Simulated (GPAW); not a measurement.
# Near-edge structure at the As K edge of zinc-blende (AlAs)₁₋ₓ(InAs)ₓ at x = 0.75, part 2 of 3

What does the As K edge look like in zinc-blende (AlAs)₁₋ₓ(InAs)ₓ at x = 0.75?

GPAW 26.7.0; X-ray absorption from dipole matrix elements to empty bands, plane-wave PAW PBE.

So far. Step 3 (Ground state of the crystal): The mesh shows a gap of only 0.21 eV, so the system is treated as a metal and the core electron is put at the Fermi level (neutral cell).

## (5) Spectrum with XCH, As atom 6

The holes are 8.4 Å apart. In GPAW the data set carries the hole's charge, so charge=0 means a charged cell and charge=-1 a neutral one. The excited electron is kept in the cell, where it fills the lowest empty states and screens the hole. After the field has converged, empty bands are computed with the density fixed and the dipole matrix elements are summed.

The absorber has 1 Al at 2.47 Å and 3 In at 2.61 Å (distorted tetrahedral).

xas.py

```python
import numpy as np
from ase import Atoms
from ase.parallel import parprint, paropen
from gpaw import GPAW, PW, FermiDirac, Mixer, MixerDif, setup_paths
from gpaw.test import gen
setup_paths.insert(0, '.')
gen('As', name='fch1s', xcname='PBE', corehole=(1, 0, 1), write_xml=True)
from gpaw.mpi import world
world.barrier()

atoms = Atoms('InAsInAsInAsInAsInAsInAsAlAsAlAs',
    cell=[[0, 5.95875, 5.95875],
     [5.95875, 0, 5.95875],
     [5.95875, 5.95875, 0]],
    scaled_positions=[[0.9988587, 0.9981654, 0.9992437],
     [0.1255071, 0.1231986, 0.1239394],
     [0.000071, 0.9989503, 0.4994068],
     [0.124768, 0.126035, 0.6236987],
     [0.0005394, 0.4997587, 0.9998292],
     [0.1425355, 0.6188162, 0.1193914],
     [0.9982948, 0.5028592, 0.4997367],
     [0.1424111, 0.6195042, 0.619336],
     [0.5020466, 0.0001114, 0.9987095],
     [0.6194567, 0.1414701, 0.1202877],
     [0.5013666, 0.9978657, 0.5009463],
     [0.6205689, 0.1416187, 0.6183765],
     [0.501278, 0.5002512, 0.0006317],
     [0.6158815, 0.6154917, 0.1348365],
     [0.5010733, 0.5004082, 0.4988279],
     [0.6140907, 0.6136218, 0.636572]],
    pbc=True)
atoms.calc = calc = GPAW(legacy_gpaw=True, mode=PW(400, force_complex_dtype=True), xc='PBE', setups={5: 'fch1s'},
    kpts={'size': (3, 3, 3), 'gamma': True}, occupations=FermiDirac(0.1),
    charge=-1, mixer=Mixer(0.1, 5, 50), maxiter=150,
    convergence={'density': 0.0001, 'eigenstates': 1e-6}, txt='scf.txt')
energy = atoms.get_potential_energy() + calc.get_reference_energy()
ef = calc.get_fermi_level()
out = dict(energy=energy, fermi=ef, forces=atoms.get_forces().tolist())
parprint(f'all-electron energy {energy:.4f} eV, Fermi level {ef:.4f} eV')
ev = np.array([[calc.get_eigenvalues(k, s) for k in range(len(calc.get_ibz_k_points()))] for s in range(calc.get_number_of_spins())])
out['homo'], out['lumo'], out['counts'] = ev[ev < ef].max(), ev[ev > ef].min(), sorted(set((ev < ef).sum((0, 2)).tolist()))
out['filled'] = (ev[:, 0] < ef).sum(1).tolist()

from ase.units import Ha
from gpaw.xas import dipole_matrix_elements
nb = int(calc.get_number_of_electrons() / 2) + 216
top, nb = nb, nb + 8 + nb // 12
nscf = calc.fixed_density(kpts={'size': (4, 4, 4), 'gamma': True}, nbands=nb,
    convergence={'bands': top, 'eigenstates': 5e-3}, maxiter=60, txt='nscf.txt')
cell = atoms.cell.array
ops = [cell.T @ U.T @ np.linalg.inv(cell.T) for U in nscf.wfs.kd.symmetry.op_scc]
E = np.arange(-6, 30, 0.1)
fwhm = np.interp(E, [4, 25], [2.14, 3.5])
Y, X, zero, highest = 0, 0, 1e9, 1e9
for spin in range(nscf.get_number_of_spins()):
    wfs = nscf.wfs
    mine = wfs.bd.get_slice()  # this rank's bands
    A = dipole_matrix_elements(wfs.setups[5])
    eps = np.zeros((wfs.kd.nibzkpts, nb))
    d = np.zeros((3, A.shape[1], wfs.kd.nibzkpts, nb), complex)
    for kpt in wfs.kpt_u:
        if kpt.s == spin and 5 in kpt.P_ani:
            eps[kpt.k, mine] = kpt.eps_n * Ha
            d[:, :, kpt.k, mine] = (kpt.weight * wfs.nspins / 2) ** 0.5 * np.inner(A, kpt.P_ani[5])
    world.sum(eps)
    world.sum(d)
    T = np.einsum('amkn,bmkn->abkn', d, d.conj()).real
    T = sum(np.einsum('ai,ijkn,bj->abkn', R, T, R) for R in ops) / len(ops)
    empty = eps > ef
    zero, highest = min(zero, eps[empty].min()), min(highest, eps[:, top - 1].min())
    lines = [(eps, T, empty)] if spin == 0 else lines + [(eps, T, empty)]
for eps, T, empty in lines:
    f = np.einsum('aakn->akn', T).reshape(3, -1)
    x = eps.ravel() - zero
    w = np.interp(x, E, fwhm) / 2.35482
    g = np.exp(-0.5 * ((E[:, None] - x) / w) ** 2) / (w * (2 * np.pi) ** 0.5)
    Y = Y + (f * empty.ravel()) @ g.T
    X = X + (f * ~empty.ravel()) @ g.T
out.update(E=E.round(2).tolist(), xas=Y.tolist(), xes=X.tolist(), zero=zero, valid=highest - zero, nk=len(eps), nb=nb)
for i in range(0, len(E), 10):
    parprint(f'{E[i]:7.2f}', *(f'{v:10.3e}' for v in Y[:, i]))
import json
with paropen('out.json', 'w') as f:
    json.dump(out, f)
```

Run with:

```sh
> OMP_NUM_THREADS=1 mpirun -n 4 gpaw python xas.py
```

Numbers of over 12 decimals in the logs are rounded to 6 here.

What it wrote:

```text
Input parameters:
  charge: -1
  convergence: {density: 0.0001,
                eigenstates: 1e-06}
  kpts: {gamma: True,
         size: (3, 3, 3)}
  maxiter: 150
  mixer: {backend: pulay,
          beta: 0.1,
          method: separate,
          nmaxold: 5,
          weight: 50}
  mode: {ecut: 400.0,
         force_complex_dtype: True,
         name: pw}
  occupations: {fixmagmom: False,
                name: fermi-dirac,
                width: 0.1}
  setups: {5: fch1s}
  xc: PBE

Initialize ...

[... PAW data sets ...]

Reference energy: -1453171.549009  # eV

Spin-paired calculation

[... convergence settings ...]
Symmetries present (total): 1
  [... symmetry matrices ...]

27 k-points: 3 x 3 x 3 Monkhorst-Pack grid
14 k-points in the irreducible part of the Brillouin zone
       k-points in crystal coordinates                weights
   0:     0.00000000    0.00000000    0.00000000          1/27
   1:     0.00000000    0.00000000    0.33333333          2/27
   2:     0.00000000    0.33333333   -0.33333333          2/27
   3:     0.00000000    0.33333333    0.00000000          2/27
   4:     0.00000000    0.33333333    0.33333333          2/27
   5:     0.33333333   -0.33333333   -0.33333333          2/27
   6:     0.33333333   -0.33333333    0.00000000          2/27
   7:     0.33333333   -0.33333333    0.33333333          2/27
   8:     0.33333333    0.00000000   -0.33333333          2/27
   9:     0.33333333    0.00000000    0.00000000          2/27
          ...
  13:     0.33333333    0.33333333    0.33333333          2/27

Wave functions: Plane wave expansion
  Cutoff energy: 400.000 eV
  Number of coefficients (min, max): 7668, 7727
  Pulay-stress correction: 0.000000 eV/Ang^3 (de/decut=0.000000)
  Using FFTW library
  Wavefunction extrapolation:
    Improved wavefunction reuse through dual PAW basis

Occupation numbers: Fermi-Dirac:
  width: 0.1000  # eV

Eigensolver
   Davidson(niter=2)

Densities:
  Coarse grid: 40*40*40 grid
  Fine grid: 80*80*80 grid
  Total Charge: 0.000000

Density mixing:
  Method: separate
  Backend: pulay
  Linear mixing parameter: 0.1
  old densities: 5
  Width of damping distribution: 1.1
  Damping of long wavelength oscillations: 50

[... Hamiltonian set-up ...]
Number of atoms: 16
Number of atomic orbitals: 94
Number of bands in calculation: 79
Number of valence electrons: 125
Bands to converge: occupied

... initialized

Initializing position-dependent things.

Density initialized from atomic densities
Creating initial wave functions:
  79 bands from LCAO basis set

                                       In

                       In

                            In
                         As

                As
                     Al
                  As
            Al         In In
         As            As
              As            In

                As

       As

Atomic positions and initial magnetic moments

Positions:
   0 In    11.902061   11.906193   11.899767    ( 0.0000,  0.0000,  0.0000)
   1 As     1.472634    1.486389    1.481975    ( 0.0000,  0.0000,  0.0000)
   2 In     8.928335    2.976263    5.952918    ( 0.0000,  0.0000,  0.0000)
   3 As     4.467476    4.459926    1.494472    ( 0.0000,  0.0000,  0.0000)
   4 In     8.935669    5.960946    2.981151    ( 0.0000,  0.0000,  0.0000)
   5 As     4.398795    1.560757    4.536704    ( 0.0000,  0.0000,  0.0000)
   6 In     5.974218    8.926395    8.945001    ( 0.0000,  0.0000,  0.0000)
[...]
13 As     4.471018    4.473341    7.337445    ( 0.0000,  0.0000,  0.0000)
  14 Al     5.954198    5.958161    5.967578    ( 0.0000,  0.0000,  0.0000)
  15 As     7.449592    7.452386    7.315632    ( 0.0000,  0.0000,  0.0000)

Unit cell:
           periodic     x           y           z      points  spacing
  1. axis:    yes    0.000000    5.958750    5.958750    40     0.1720
  2. axis:    yes    5.958750    0.000000    5.958750    40     0.1720
  3. axis:    yes    5.958750    5.958750    0.000000    40     0.1720

  Lengths:   8.426945   8.426945   8.426945
  Angles:   60.000000  60.000000  60.000000

Effective grid spacing dv^(1/3) = 0.1877

iter:   1   -78.980782
iter:   2   -76.888584   -1.84  -1.10
iter:   3   -74.568257   -1.37  -1.16
iter:   4   -74.672982   -2.37  -1.40
iter:   5   -74.512854   -2.43  -1.50
iter:   6   -74.470705   -2.86  -1.98
iter:   7   -74.466916c  -3.94  -2.27
iter:   8   -74.465507c  -4.24  -2.69
iter:   9   -74.465193c  -4.78  -2.86
iter:  10   -74.465182c  -5.84  -3.16
iter:  11   -74.465183c  -5.66  -3.23
iter:  12   -74.465220c  -6.38c -3.53
iter:  13   -74.465236c  -6.76c -3.62
iter:  14   -74.465235c  -7.43c -3.79
iter:  15   -74.465227c  -7.10c -4.05c

Converged after 15 iterations.

Dipole moment: (-21.951862, -22.833707, -19.576643) |e|*Ang

Energy contributions relative to reference atoms: (reference = -1453171.549009)

Kinetic:       +226.594125
Potential:     -210.976313
External:        +0.000000
XC:             -91.886154
Entropy (-ST):   -0.071777
Local:           +1.839004
SIC:             +0.000000
--------------------------
Free energy:    -74.501115
Extrapolated:   -74.465227

Showing only first 2 kpts
 Kpt  Band  Eigenvalues  Occupancy
  0    60      4.64704    2.00000
  0    61      4.72420    1.99999
  0    62      4.73023    1.99999
  0    63      5.67575    1.92666

  1    60      4.38554    2.00000
  1    61      4.43579    2.00000
  1    62      5.70919    1.89901
[...]
Fermi level: 6.00259

No gap
No difference between direct/indirect transitions

Forces in eV/Ang:
  0 In    0.51059   -0.48267    0.42749
  1 As   -0.01575    0.08998    0.04490
  2 In    0.06408   -0.02934   -0.08472
  3 As   -0.12219   -0.00192    0.03566
  4 In   -0.41765   -0.53021   -0.47772
  5 As   -0.27862    0.27497    0.22822
  6 In    0.52568    0.43152   -0.47627
[...]
13 As    0.08221   -0.05270   -0.08574
 14 Al   -0.05077    0.05085   -0.01540
 15 As    0.05670   -0.08801   -0.06464
Scalar-relativistic atomic PBE calculation for As (Arsenic, Z=33)
Core hole in 1s state (1s occupation: 1.0)
600 radial gridpoints.
|------------------------------------------------|
|------------------------------------------------|
[... the atom generator's iteration count ...]

Energy contributions:
-------------------------
Kinetic:    +1851.248669
XC:           -73.531634
Potential:  -3600.166259
-------------------------
Total:      -1822.449223

state      eigenvalue         ekin         rmax
-----------------------------------------------
1s^1.0 :  -445.263957   560.000236        0.030
2s^2.0 :   -58.288052   111.893877        0.167
2p^6.0 :   -52.217924   110.227557        0.132
3s^2.0 :    -8.061247    26.339154        0.508
3p^6.0 :    -5.996830    24.149555        0.501
3d^10.0:    -2.360744    19.310469        0.452
4s^2.0 :    -0.971867     3.776914        1.511
4p^3.0 :    -0.567835     2.620394        1.753
-----------------------------------------------
(units: Bohr and Hartree)

Generating PAW setup
Kinetic energy of the core from tauc = 1855.494658136941
Cutoffs:
rc(s)=2.000
rc(p)=2.000
rc(d)=2.000
rc(vbar)=1.800
rc(comp)=2.000
rc(nct)=2.000

Kinetic energy of the core states: 1835.833659
Charge: 1.0
Core electrons: 27.0
Valence electrons: 5.0
Pseudo-core charge: 0.751850
Shape function alpha=2.500
Pseudo-electron charge 6.366203
state    eigenvalue         norm
--------------------------------
4s(2) :    -0.971867     1.258173
*s    :     0.028133
4p(3) :    -0.567835     1.032669
*p    :     0.432165
*d    :     0.000000
--------------------------------

Diagonalizing with gridspacing h=0.050

state   all-electron     PAW
-------------------------------
4s:      -0.971867    -0.972276
4p:      -0.567835    -0.568225
*d:                   -0.128592
*f:                   -0.019690
-------------------------------
all-electron energy -1453246.0142 eV, Fermi level 6.0026 eV
[...]
27.00  8.888e-08  8.881e-08  8.964e-08
  28.00  9.888e-08  9.890e-08  1.000e-07
  29.00  1.053e-07  1.053e-07  1.061e-07
```

Run time: 9.4 min. Hardware: 4 MPI ranks of Arm Neoverse V2, shared host; peak memory 0.96 GiB.

The As K spectrum, As atom 6, excited-electron core hole (neutral cell) (energy from the lowest empty level; intensity scaled to a mean of 1 over the first 20 eV):

```tsv
E (eV)	intensity
-2.0	0.02
-1.4	0.08
-0.8	0.25
-0.2	0.56
0.4	0.92
1.0	1.15
1.6	1.25
2.2	1.33
2.8	1.43
3.4	1.46
4.0	1.41
4.6	1.37
5.2	1.36
5.8	1.33
6.4	1.24
7.0	1.14
7.6	1.02
8.2	0.87
8.8	0.75
9.4	0.70
10.0	0.72
10.6	0.78
11.2	0.84
11.8	0.87
12.4	0.87
13.0	0.85
13.6	0.84
14.2	0.84
14.8	0.85
15.4	0.85
16.0	0.84
16.6	0.82
17.2	0.81
17.8	0.83
18.4	0.86
19.0	0.90
19.6	0.94
20.2	0.96
20.8	0.97
21.4	0.98
22.0	0.99
22.6	0.98
23.2	0.95
23.8	0.90
24.4	0.83
25.0	0.78
25.6	0.76
26.2	0.77
26.8	0.81
27.4	0.87
```

Main maxima below 27 eV (height): 3.2 eV (1.46), 12.0 eV (0.87) and 22.2 eV (0.99). A K edge sees empty p states on the absorber.

The energy difference (zero at 11902 eV) isn't read as a photon energy: for so heavy an absorber the terms left out (the hole's spin, the functional's error) amount to tens of eV or more.

## (6) Cell without a hole, the energy reference

The absorbing element, whose data set is made anew, changes for the next run, so it gets a reference energy of its own.

scf.py

```python
import numpy as np
from ase import Atoms
from ase.parallel import parprint, paropen
from gpaw import GPAW, PW, FermiDirac, Mixer, MixerDif, setup_paths
from gpaw.test import gen
setup_paths.insert(0, '.')
gen('Al', name='nch1s', xcname='PBE', corehole=(1, 0, 0), write_xml=True)
from gpaw.mpi import world
world.barrier()

atoms = Atoms('InAsInAsInAsInAsInAsInAsAlAsAlAs',
    cell=[[0, 5.95875, 5.95875],
     [5.95875, 0, 5.95875],
     [5.95875, 5.95875, 0]],
    scaled_positions=[[0.9988587, 0.9981654, 0.9992437],
     [0.1255071, 0.1231986, 0.1239394],
     [0.000071, 0.9989503, 0.4994068],
     [0.124768, 0.126035, 0.6236987],
     [0.0005394, 0.4997587, 0.9998292],
     [0.1425355, 0.6188162, 0.1193914],
     [0.9982948, 0.5028592, 0.4997367],
     [0.1424111, 0.6195042, 0.619336],
     [0.5020466, 0.0001114, 0.9987095],
     [0.6194567, 0.1414701, 0.1202877],
     [0.5013666, 0.9978657, 0.5009463],
     [0.6205689, 0.1416187, 0.6183765],
     [0.501278, 0.5002512, 0.0006317],
     [0.6158815, 0.6154917, 0.1348365],
     [0.5010733, 0.5004082, 0.4988279],
     [0.6140907, 0.6136218, 0.636572]],
    pbc=True)
atoms.calc = calc = GPAW(legacy_gpaw=True, mode=PW(400, force_complex_dtype=True), xc='PBE', setups={12: 'nch1s'},
    kpts={'size': (3, 3, 3), 'gamma': True}, occupations=FermiDirac(0.1),
    charge=0, mixer=Mixer(0.1, 5, 50), maxiter=150,
    convergence={'density': 0.0001, 'eigenstates': 1e-6}, txt='scf.txt')
energy = atoms.get_potential_energy() + calc.get_reference_energy()
ef = calc.get_fermi_level()
out = dict(energy=energy, fermi=ef, forces=atoms.get_forces().tolist())
parprint(f'all-electron energy {energy:.4f} eV, Fermi level {ef:.4f} eV')
ev = np.array([[calc.get_eigenvalues(k, s) for k in range(len(calc.get_ibz_k_points()))] for s in range(calc.get_number_of_spins())])
out['homo'], out['lumo'], out['counts'] = ev[ev < ef].max(), ev[ev > ef].min(), sorted(set((ev < ef).sum((0, 2)).tolist()))
out['filled'] = (ev[:, 0] < ef).sum(1).tolist()
import json
with paropen('out.json', 'w') as f:
    json.dump(out, f)
```

Run with:

```sh
> OMP_NUM_THREADS=1 mpirun -n 4 gpaw python scf.py
```

What it wrote:

```text
Input parameters:
  convergence: {density: 0.0001,
                eigenstates: 1e-06}
  kpts: {gamma: True,
         size: (3, 3, 3)}
  maxiter: 150
  mixer: {backend: pulay,
          beta: 0.1,
          method: separate,
          nmaxold: 5,
          weight: 50}
  mode: {ecut: 400.0,
         force_complex_dtype: True,
         name: pw}
  occupations: {fixmagmom: False,
                name: fermi-dirac,
[...]
3s(2) :    -0.284901     1.047805
*s    :     0.715099
3p(1) :    -0.099662     0.998886
*p    :     0.900338
*d    :     0.000000
--------------------------------

Diagonalizing with gridspacing h=0.050

state   all-electron     PAW
-------------------------------
3s:      -0.284901    -0.284982
3p:      -0.099662    -0.099717
*d:                    0.026616
*f:                    0.063447
-------------------------------
all-electron energy -1465148.1321 eV, Fermi level 4.9614 eV
[key lines of the parts left out:]
Converged after 14 iterations.
Dipole moment: (-21.612292, -22.208705, -19.355400) |e|*Ang
Free energy:    -64.987733
Fermi level: 4.96141
```

Wall time 69 s (4 MPI ranks); peak memory 0.37 GiB.

Reference energy: -1465148.132 eV with the cores included.

(Continued in part 3 of 3.)

[Banner, clock and machine lines of the logs are left out without a mark of their own.]

[Logs are printed without paths, hosts, clocks, repeated set-up lines and the standing remarks that a program may print on its own settings, such as how far it seeks lower states.]

[Hosts, paths, dates, database ids (printed as entryN), source tags and the programs' standing remarks are cut or masked in the printed files.]

[Lists of maxima count a maximum above −3 eV only where it reaches 4 % of the highest in the window and stands out from its surroundings by 2 % of it (1.5 % where it reaches 55 %); shoulders and weaker maxima are passed over, and of the rest the first, up to two pre-edge ones and the few strongest are named.]
